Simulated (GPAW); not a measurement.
# Nb2NS2 MXene monolayer: dipole along the normal against field, fitted and tested on a withheld row

System: Nb2NS2 MXene monolayer, 2 S, 2 Nb and 1 N in the cell. Cell as run: a = 3.280, b = 3.280, c = 19.512 Å, angles 90.0, 90.0, 120.0°, 5 atoms. From the study “Screening of a field by Nb2NS2 MXene monolayer”.

Method: GPAW, PAW setups; layer in a repeated cell with vacuum, relaxation of atoms and in-plane cell; induced dipole against applied field (GPAW 26.7.0). Settings shared by all rows: cutoff 500 eV. The cell holds an odd number of electrons, so without spin polarisation it must come out metallic and without a moment, whatever its true state. The layer's cell and atoms come from the relaxation; spin-orbit coupling and temperature are left out.

Computed values, one withheld:

```tsv
field (V/Å)	dipole along the normal (e·Å)
-0.2	-0.0764
-0.1	-0.0382
-0.05	-0.0191
0	?
0.05	0.0191
0.1	0.0382
0.2	0.0764
0.3	0.1146
```

Fit the rows given and predict the dipole along the normal at field = 0 V/Å.

**Law.** In a weak field the induced dipole is proportional to the field, so the points should lie on a straight line whose intercept is the permanent dipole. In symbols, p = c0 + c1 F, with dipole along the normal in e·Å.

**Fit.** Least squares on 7 rows: the means are 0.0428571 for F and 0.0163714 for the value; the sums about the means are Sxx = 0.182143 and Sxy = 0.0695786. So c1 = Sxy/Sxx = 0.382 and c0 = 0.0163714 − c1 × 0.0428571 = 0.

```tsv
field (V/Å)	computed	fit	computed − fit
-0.2	-0.0764	-0.07640	0.00000
-0.1	-0.0382	-0.03820	0.00000
-0.05	-0.0191	-0.01910	0.00000
0.05	0.0191	0.01910	0.00000
0.1	0.0382	0.03820	0.00000
0.2	0.0764	0.07640	0.00000
0.3	0.1146	0.11460	0.00000
```

The slope, 0.382 e Å²/V, is the response of the cell; times 14.40 eV Å it is a polarisability volume α of 5.5 Å³. Over the cell's area of 9.32 Å², 4πα/A = 7.42 Å, which in a slab model is d (1 − 1/ε).

**Prediction.** At field = 0 V/Å the law predicts 0.00000 e·Å. The computed value is -0.0003 e·Å, 0.00030 below the prediction. The row lies between fitted rows, so this is an interpolation.

Measured cost of this study's runs, whether or not they are used above (GPAW, whole script, PBE, Nb2S2N, 5 atoms, k-mesh 12×12, cutoff 500 eV): 8 runs, 63 s to 4.6 min each, on 1 thread of Arm Neoverse V2, shared host.

[Logs are printed without paths, hosts, clocks, repeated set-up lines and the standing remarks that a program may print on its own settings, such as how far it seeks lower states.]

[Hosts, paths, dates, database ids (printed as entryN), source tags and the programs' standing remarks are cut or masked in the printed files.]
